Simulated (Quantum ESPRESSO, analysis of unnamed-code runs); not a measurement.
## Vibrations at S_Br in KBr (Fm-3m) from displaced atoms (Quantum ESPRESSO)

Aim: the highest vibrational modes at S_Br in KBr (Fm-3m), charge −1, from forces under small displacements. Model: a cell of 64 host atoms with 1 Br taken out and 1 S put in.

Calculated with Quantum ESPRESSO 7.5; Quantum ESPRESSO plane-wave DFT, PBE, GBRV 1.5 PBE potentials; relaxation and finite-displacement force constants of a defect supercell.

### 1. Set-up

The cell holds 64 atoms: 32 K, 31 Br and 1 S. Its edges and angles: a = 13.343 Å, b = 13.343 Å, c = 13.343 Å, α = 90.0°, β = 90.0°, γ = 90.0°. It derives from KBr. Nearest the centre at fractional (0.250, 0.500, 0.500): S31 at 0.02 Å, K57 at 3.31 Å, K19 at 3.31 Å, K27 at 3.32 Å, K25 at 3.33 Å, K28 at 3.34 Å, K12 at 3.35 Å, Br32 at 4.70 Å. The cell carries charge −1.

The host's cell was relaxed beforehand at this level; the supercell's shortest repeat is 13.3 Å, and it is sampled at the zone centre.

### 2. Relaxation

Harmonic modes want a structure without forces; the start is slightly displaced and has no symmetry.

The input, pw.in:

```
&CONTROL
  calculation = 'relax'
  prefix = 'pwscf'
  outdir = './tmp'
  pseudo_dir = './pseudo'
  tprnfor = .true.
  disk_io = 'low'
  nstep = 90
  forc_conv_thr = 0.00047
  etot_conv_thr = 0.0001
/
&SYSTEM
  ibrav = 0
  nat = 64
  ntyp = 3
  ecutwfc = 45
  ecutrho = 360
  nbnd = 264
  occupations = 'smearing'
  smearing = 'fd'
  degauss = 0.00073499
  tot_charge = -1
  nosym = .true.
/
&ELECTRONS
  conv_thr = 6d-08
  electron_maxstep = 100
  mixing_beta = 0.5
/
&IONS
  ion_dynamics = 'bfgs'
/
ATOMIC_SPECIES
K     39.0983 k_pbe_v1.4.uspp.F.UPF
Br    79.9040 br_pbe_v1.4.uspp.F.UPF
S     32.0600 s_pbe_v1.4.uspp.F.UPF
CELL_PARAMETERS angstrom
  13.3431737519    0.0000000000    0.0000000000
   0.0000000000   13.3431737519    0.0000000000
   0.0000000000    0.0000000000   13.3431737519
ATOMIC_POSITIONS crystal
K     -0.0009015075   -0.0014888051   -0.0002792008
K      0.0004726521    0.2512771098    0.2501233287
K      0.2493787303   -0.0008822268    0.2508417178
K      0.2518377746    0.2503066386   -0.0013864715
Br    -0.0010772533    0.0017986940    0.2502280744
Br    -0.0019472146    0.2499059112   -0.0013076641
Br     0.2492925730   -0.0005486017   -0.0008018857
Br     0.2506220917    0.2499290806    0.2493373789
K      0.0004605027    0.0009328987    0.4981529619
K     -0.0002886084    0.2488974729    0.7498053440
K      0.2485504737    0.0000232595    0.7499574100
K      0.2496578725    0.2488219521    0.4995546146
Br    -0.0012268396   -0.0015234855    0.7502526975
Br    -0.0012470983    0.2513156122    0.5008055666
Br     0.2477541138    0.0003059192    0.4987614829
Br     0.2500371619    0.2500490498    0.7477646662
K     -0.0002624067    0.4997124484    0.0010814525
K     -0.0013281474    0.7508296848    0.2487645674
K      0.2496275726    0.4990551650    0.2516286207
K      0.2506387683    0.7527336815    0.0007216233
Br     0.0009499158    0.5009450707    0.2493180653
Br    -0.0000787239    0.7515180671   -0.0004457906
Br     0.2502122428    0.4999761412    0.0006848631
Br     0.2495897804    0.7498287193    0.2502724780
K      0.0001158156    0.4990276233    0.5010070127
K     -0.0014597140    0.7486497415    0.7485582608
K      0.2510870415    0.4995946148    0.7489083897
K      0.2487229185    0.7504734231    0.4988141794
Br    -0.0014300326    0.5006902328    0.7486546967
Br    -0.0003624754    0.7499923989    0.4994993672
S      0.2499391892    0.5015050094    0.4994189229
Br     0.2485843243    0.7479351850    0.7497698080
K      0.4996040031    0.0002980073   -0.0005218900
K      0.4994619288    0.2491891182    0.2494157015
K      0.7501801221   -0.0004275812    0.2501129138
K      0.7521372582    0.2505386104   -0.0017717934
Br     0.5019487825    0.0003909981    0.2489416911
Br     0.5010196775    0.2500198479   -0.0006916104
Br     0.7492878281   -0.0011167865    0.0000540939
Br     0.7512015320    0.2496345861    0.2504730780
K      0.5021085456   -0.0013654067    0.5002894990
K      0.4996555127    0.2488092157    0.7488467730
K      0.7499828169    0.0004877364    0.7494024025
K      0.7500611442    0.2508118855    0.5003333854
Br     0.5009765333    0.0005186873    0.7505486015
Br     0.5020534478    0.2507005513    0.5001455476
Br     0.7507980978   -0.0010332516    0.4996203623
Br     0.7508917153    0.2507091117    0.7517406223
K      0.5000117735    0.4983560945    0.0021890372
K      0.5012285977    0.7488097988    0.2515466601
K      0.7500364263    0.4979608351    0.2495274506
K      0.7494279054    0.7517883843   -0.0008904201
Br     0.4997148909    0.4996888737    0.2495739701
Br     0.4989724251    0.7502462910    0.0012105118
Br     0.7507014572    0.4989573330   -0.0012925888
Br     0.7501337465    0.7492056835    0.2492915865
K      0.4981117372    0.5021926848    0.5010304361
K      0.4989051623    0.7510209830    0.7515091842
K      0.7473137350    0.4993828926    0.7495638520
K      0.7507287484    0.7498634522    0.4997409559
Br     0.4999343806    0.5020834538    0.7524281860
Br     0.4994100057    0.7489587440    0.5030268884
Br     0.7488986002    0.4993553985    0.5000411238
Br     0.7505432511    0.7511568112    0.7504395250
K_POINTS gamma
```

The run is started by

```
$ OMP_NUM_THREADS=1 mpirun -n 4 pw.x -in pw.in > pw.out
```

The program printed:

```text
[shortened: banners, details of potentials and solvers, and blank lines are left out]
     gamma-point specific algorithms are used
     one sub-group per band group will be used
     scalapack distributed-memory algorithm (size of sub-group:  2*  2 procs)
     bravais-lattice index     =            0
     lattice parameter (alat)  =      25.2149  a.u.
     unit-cell volume          =   16031.4950 (a.u.)^3
     number of atoms/cell      =           64
     number of atomic types    =            3
     number of electrons       =       512.00
     number of Kohn-Sham states=          264
     kinetic-energy cutoff     =      45.0000  Ry
     charge density cutoff     =     360.0000  Ry
     scf convergence threshold =      6.0E-08
     mixing beta               =       0.5000
     number of iterations used =            8  plain     mixing
     energy convergence thresh.=      1.0E-04
     force convergence thresh. =      4.7E-04
     Exchange-correlation=  SLA  PW   PBX  PBC
                           (   1   4   3   4   0   0   0)
     nstep                     =           90
     crystal axes: (cart. coord. in units of alat)
               a(1) = (   1.000000   0.000000   0.000000 )
               a(2) = (   0.000000   1.000000   0.000000 )
               a(3) = (   0.000000   0.000000   1.000000 )
     PseudoPot. # 1 for K  read from file:
     k_pbe_v1.4.uspp.F.UPF
     Pseudo is Ultrasoft + core correction, Zval =  9.0
[...]
PseudoPot. # 2 for Br read from file:
     br_pbe_v1.4.uspp.F.UPF
     Pseudo is Ultrasoft + core correction, Zval =  7.0
[...]
PseudoPot. # 3 for S  read from file:
     s_pbe_v1.4.uspp.F.UPF
     Pseudo is Ultrasoft + core correction, Zval =  6.0
[...]
atomic species   valence    mass     pseudopotential
     K                 9.00    39.09830     K ( 1.00)
     Br                7.00    79.90400     Br( 1.00)
     S                 6.00    32.06000     S ( 1.00)
     No symmetry found
     site n.     atom                  positions (alat units)
         1        K      tau(   1) = (  -0.0009015  -0.0014888  -0.0002792  )
         2        K      tau(   2) = (   0.0004727   0.2512771   0.2501233  )
         3        K      tau(   3) = (   0.2493787  -0.0008822   0.2508417  )
         4        K      tau(   4) = (   0.2518378   0.2503066  -0.0013865  )
[...]
number of k points=     1  Fermi-Dirac smearing, width (Ry)=  0.0007
                       cart. coord. in units 2pi/alat
        k(    1) = (   0.0000000   0.0000000   0.0000000), wk =   2.0000000
     Dense  grid:   924623 G-vectors     FFT dimensions: ( 160, 160, 160)
     Smooth grid:   326852 G-vectors     FFT dimensions: ( 108, 108, 108)
     starting charge     494.8900, renormalised to     512.0000
     Self-consistent Calculation
     iteration #  1     ecut=    45.00 Ry     beta= 0.50
     total energy              =   -3307.04578869 Ry
     estimated scf accuracy    <       3.49106930 Ry
     iteration #  2     ecut=    45.00 Ry     beta= 0.50
     total energy              =   -3307.64761907 Ry
     estimated scf accuracy    <       0.37880041 Ry
     iteration #  3     ecut=    45.00 Ry     beta= 0.50
     total energy              =   -3307.87900695 Ry
     estimated scf accuracy    <       0.15976702 Ry
[...]
c_bands:  1 eigenvalues not converged
[...]
c_bands:  1 eigenvalues not converged
[...]
[... 100 further cycles ...]
[...]
estimated scf accuracy    <       0.00000003 Ry
     iteration #  4     ecut=    45.00 Ry     beta= 0.50
     total energy              =   -3307.94223564 Ry
     estimated scf accuracy    <          5.5E-09 Ry
     iteration #  5     ecut=    45.00 Ry     beta= 0.50
     total energy              =   -3307.94223565 Ry
     estimated scf accuracy    <          8.9E-10 Ry
     iteration #  6     ecut=    45.00 Ry     beta= 0.50
     End of self-consistent calculation
          k = 0.0000 0.0000 0.0000 ( 40717 PWs)   bands (ev):
   -27.1314 -27.1300 -27.1298 -27.1297 -27.1290 -27.1287 -27.1060 -27.1059
   -27.1056 -27.1055 -27.1055 -27.1053 -27.1052 -27.1047 -27.0360 -27.0354
   -27.0353 -27.0347 -27.0345 -27.0344 -27.0343 -27.0341 -27.0339 -27.0336
   -27.0331 -27.0326 -26.5797 -26.5763 -26.5756 -26.5744 -26.5721 -26.5709
[...]
the Fermi energy is     4.7146 ev
!    total energy              =   -3307.94223566 Ry
     estimated scf accuracy    <          1.4E-10 Ry
     smearing contrib. (-TS)   =       0.00000000 Ry
     internal energy E=F+TS    =   -3307.94223566 Ry
     The total energy is F=E-TS. E is the sum of the following terms:
     one-electron contribution =    -977.80033266 Ry
     hartree contribution      =     635.01592936 Ry
     xc contribution           =   -1111.64677947 Ry
     ewald contribution        =   -1853.51105289 Ry
     convergence has been achieved in   6 iterations
     Forces acting on atoms (cartesian axes, Ry/au):
     atom    1 type  1   force =     0.00027867   -0.00001804   -0.00004892
     atom    2 type  1   force =    -0.00003830   -0.00012808    0.00000597
     atom    3 type  1   force =    -0.00002119   -0.00001232    0.00017625
     atom    4 type  1   force =    -0.00001562    0.00013820    0.00013674
[...]
Total force =     0.001640     Total SCF correction =     0.000043
     Energy error            =      8.3E-06 Ry
     Gradient error          =      4.9E-04 Ry/Bohr
     number of scf cycles    =  17
     number of bfgs steps    =  16
     energy             old  =   -3307.9422273528 Ry
     energy             new  =   -3307.9422356559 Ry
     CASE: energy            _new < energy            _old
     new trust radius        =       0.0035859646 bohr
     new conv_thr            =       0.0000000006 Ry
ATOMIC_POSITIONS (crystal)
K                0.0003921125        0.0000734821       -0.0003500261
K                0.0017151099        0.2518003599        0.2510352167
K                0.2500371388       -0.0000559475        0.2519185225
K                0.2503307430        0.2523784420       -0.0007319870
[...]
Self-consistent Calculation
     iteration #  1     ecut=    45.00 Ry     beta= 0.50
     total energy              =   -3307.94224337 Ry
     estimated scf accuracy    <       0.00000177 Ry
     iteration #  2     ecut=    45.00 Ry     beta= 0.50
     total energy              =   -3307.94224419 Ry
     estimated scf accuracy    <       0.00000016 Ry
     iteration #  3     ecut=    45.00 Ry     beta= 0.50
     total energy              =   -3307.94224434 Ry
     estimated scf accuracy    <       0.00000003 Ry
     iteration #  4     ecut=    45.00 Ry     beta= 0.50
     total energy              =   -3307.94224438 Ry
     estimated scf accuracy    <          5.9E-09 Ry
     iteration #  5     ecut=    45.00 Ry     beta= 0.50
     total energy              =   -3307.94224439 Ry
     estimated scf accuracy    <          7.5E-10 Ry
     iteration #  6     ecut=    45.00 Ry     beta= 0.50
     End of self-consistent calculation
          k = 0.0000 0.0000 0.0000 ( 40717 PWs)   bands (ev):
   -27.1293 -27.1278 -27.1277 -27.1276 -27.1270 -27.1268 -27.1060 -27.1058
   -27.1057 -27.1054 -27.1054 -27.1052 -27.1051 -27.1050 -27.0359 -27.0353
   -27.0352 -27.0345 -27.0345 -27.0343 -27.0341 -27.0340 -27.0338 -27.0334
   -27.0330 -27.0325 -26.5812 -26.5773 -26.5772 -26.5766 -26.5751 -26.5748
[...]
the Fermi energy is     4.7152 ev
!    total energy              =   -3307.94224439 Ry
     estimated scf accuracy    <          2.5E-10 Ry
     smearing contrib. (-TS)   =       0.00000000 Ry
     internal energy E=F+TS    =   -3307.94224439 Ry
     The total energy is F=E-TS. E is the sum of the following terms:
     one-electron contribution =    -977.81121797 Ry
     hartree contribution      =     635.02193001 Ry
     xc contribution           =   -1111.64707454 Ry
     ewald contribution        =   -1853.50588189 Ry
     convergence has been achieved in   6 iterations
     Forces acting on atoms (cartesian axes, Ry/au):
     atom    1 type  1   force =     0.00022341   -0.00001585   -0.00003632
     atom    2 type  1   force =    -0.00005377   -0.00014278   -0.00002004
     atom    3 type  1   force =    -0.00001954   -0.00000144    0.00012127
     atom    4 type  1   force =    -0.00001803    0.00008116    0.00013723
[...]
Total force =     0.001468     Total SCF correction =     0.000069
     Energy error            =      8.7E-06 Ry
     Gradient error          =      4.4E-04 Ry/Bohr
     bfgs converged in  18 scf cycles and  17 bfgs steps
     (criteria: energy <  1.0E-04 Ry, force <  4.7E-04 Ry/Bohr)
     End of BFGS Geometry Optimization
     Final energy             =   -3307.9422443882 Ry
Begin final coordinates
ATOMIC_POSITIONS (crystal)
K                0.0003921125        0.0000734821       -0.0003500261
K                0.0017151099        0.2518003599        0.2510352167
K                0.2500371388       -0.0000559475        0.2519185225
K                0.2503307430        0.2523784420       -0.0007319870
[...]
End final coordinates
   JOB DONE.
```

Run time: 50 min. Hardware: 4 MPI ranks of Arm Neoverse V2, shared host; peak memory 5.5 GiB.

Step by step:

```csv
step,energy less that of the first step (eV)
0,0.0000
1,-0.0575
2,-0.1172
3,-0.1998
4,-0.3087
5,-0.4386
6,-0.5571
7,-0.5844
8,-0.5854
9,-0.5870
10,-0.5895
11,-0.5927
12,-0.5963
13,-0.5978
14,-0.5980
15,-0.5981
16,-0.5982
17,-0.5984
```

The atoms that moved most (Å):

```csv
atom,dx,dy,dz,length
K12,0.006,0.275,-0.002,0.275
K28,0.011,-0.265,0.015,0.266
K25,0.254,0.015,-0.014,0.255
K27,-0.020,0.003,-0.245,0.246
K57,-0.239,-0.027,-0.005,0.241
K19,0.004,0.012,0.238,0.238
Br32,0.010,0.069,0.048,0.085
Br62,0.049,0.058,-0.028,0.081
```

First to last step the energy falls by 0.598 eV; the largest move, 0.28 Å, is that of K12.

### 3. Displaced atoms

Forces at +u and −u give one row of force constants by a central difference; the threshold is tighter, since small differences of forces are read.

7 atoms, those nearest to the centre (K12, K19, K25, K27, K28, S31 and K57) are moved by ±0.015 Å along x, y and z, one at a time: 42 runs. The first:

The input, pw.in:

```
&CONTROL
  calculation = 'scf'
  prefix = 'pwscf'
  outdir = './tmp'
  pseudo_dir = './pseudo'
  tprnfor = .true.
  disk_io = 'low'
/
&SYSTEM
  ibrav = 0
  nat = 64
  ntyp = 3
  ecutwfc = 45
  ecutrho = 360
  nbnd = 264
  occupations = 'smearing'
  smearing = 'fd'
  degauss = 0.00073499
  tot_charge = -1
  nosym = .true.
/
&ELECTRONS
  conv_thr = 1d-09
  electron_maxstep = 100
  mixing_beta = 0.5
  startingpot = 'file'
  startingwfc = 'file'
/
ATOMIC_SPECIES
K     39.0983 k_pbe_v1.4.uspp.F.UPF
Br    79.9040 br_pbe_v1.4.uspp.F.UPF
S     32.0600 s_pbe_v1.4.uspp.F.UPF
CELL_PARAMETERS angstrom
  13.3431737519    0.0000000000    0.0000000000
   0.0000000000   13.3431737519    0.0000000000
   0.0000000000    0.0000000000   13.3431737519
ATOMIC_POSITIONS crystal
K      0.0003921125    0.0000734821   -0.0003500261
K      0.0017151099    0.2518003599    0.2510352167
[... 9 atom lines left out ...]
K      0.2512212049    0.2694328605    0.4994241587
[... 6 atom lines left out ...]
K      0.2499489936    0.4999341196    0.2694476147
[... 7 atom lines left out ...]
K      0.2495592921    0.4998413323    0.7305155451
K      0.2495178073    0.7305946723    0.4999279296
[... 2 atom lines left out ...]
S      0.2495948133    0.4999595290    0.5000715771
[... 25 atom lines left out ...]
K      0.4801953321    0.5002032236    0.5006512979
[... 6 atom lines left out ...]
Br     0.7494117879    0.7510753412    0.7508545118
K_POINTS gamma
```

The program printed:

```text
[shortened: banners, details of potentials and solvers, and blank lines are left out]
[banner, memory and clock lines left out]
     gamma-point specific algorithms are used
     one sub-group per band group will be used
     bravais-lattice index     =            0
     lattice parameter (alat)  =      25.2149  a.u.
     unit-cell volume          =   16031.4950 (a.u.)^3
     number of atoms/cell      =           64
     number of atomic types    =            3
     number of electrons       =       512.00
     number of Kohn-Sham states=          264
     kinetic-energy cutoff     =      45.0000  Ry
     charge density cutoff     =     360.0000  Ry
     scf convergence threshold =      1.0E-09
     mixing beta               =       0.5000
     number of iterations used =            8  plain     mixing
     Exchange-correlation=  SLA  PW   PBX  PBC
                           (   1   4   3   4   0   0   0)
     crystal axes: (cart. coord. in units of alat)
[...]
The initial density is read from file :
     ./tmp/pwscf.save/charge-density
     Self-consistent Calculation
     iteration #  1     ecut=    45.00 Ry     beta= 0.50
     total energy              =   -3307.93533983 Ry
     estimated scf accuracy    <       0.03085162 Ry
     iteration #  2     ecut=    45.00 Ry     beta= 0.50
[...]
total energy              =   -3307.94223204 Ry
     estimated scf accuracy    <          1.2E-09 Ry
     iteration # 10     ecut=    45.00 Ry     beta= 0.50
[...]
k = 0.0000 0.0000 0.0000 ( 40717 PWs)   bands (ev):
   -27.1294 -27.1280 -27.1277 -27.1276 -27.1268 -27.1267 -27.1075 -27.1074
[...]
the Fermi energy is     4.7152 ev
!    total energy              =   -3307.94223204 Ry
     estimated scf accuracy    <          5.2E-10 Ry
[...]
convergence has been achieved in  10 iterations
     Forces acting on atoms (cartesian axes, Ry/au):
     atom    1 type  1   force =     0.00022826   -0.00001180   -0.00003561
[...]
Total force =     0.001749     Total SCF correction =     0.000100
```

Wall time 3.1 min (4 MPI ranks); peak memory 5.6 GiB.

Force on S31 when it is itself moved (eV/Å):

```csv
move,Fx,Fy,Fz
−x,0.0530,0.0019,-0.0032
+x,-0.0448,0.0019,-0.0033
−y,0.0041,0.0507,-0.0032
+y,0.0041,-0.0469,-0.0033
−z,0.0041,0.0019,0.0456
+z,0.0041,0.0019,-0.0521
```

The 42 runs took 2.1 h together.

### 4. The modes

The force constants among the moved atoms are symmetrised, corrected on the diagonal by the sum over all atoms, weighted by the masses and diagonalised.

Frequencies (cm⁻¹): 62, 63, 64, 83, 83, 84, 92, 93, 93, 105, 105, 106, 108, 109, 109, 109, 110, 138, 185, 185, 185.

The highest, neighbours within 1.3 cm⁻¹ together:

```csv
mode (cm⁻¹),modes,mostly on,share
185,3,S31,0.78
138,1,6 K atoms,1.00
109,5,6 K atoms,1.00
105,3,6 K atoms,0.99
```

### 5. Results

```
atoms displaced      : 7
highest modes        : 185 (3 modes), 138, 109 (5 modes), 105 (3 modes) cm⁻¹
highest mode lies on : S31, share 0.78
```

What this shows: The highest mode lies at 185 cm⁻¹, with a share of 0.78 on S31. In the relaxed cell the nearest neighbours of S31 are K25 at 3.07 Å, K27 at 3.07 Å and K12 at 3.08 Å. The host's spectrum isn't part of this session; modes inside it are discrete here only because the other atoms are held. The runs told in this session's steps took 2.9 h of wall time together, on 4 MPI ranks. Limits: harmonic modes at zero temperature, one cell at the zone centre, and PBE's own bond lengths, which move frequencies by a few per cent; hydrogen in a bridge or a short hydrogen bond is strongly anharmonic, and modes on the outer displaced atoms depend on the cut.

[Logs are printed without paths, hosts, clocks, repeated set-up lines and the standing remarks that a program may print on its own settings, such as how far it seeks lower states.]

[Hosts, paths, dates, database ids (printed as entryN), source tags and the programs' standing remarks are cut or masked in the printed files.]
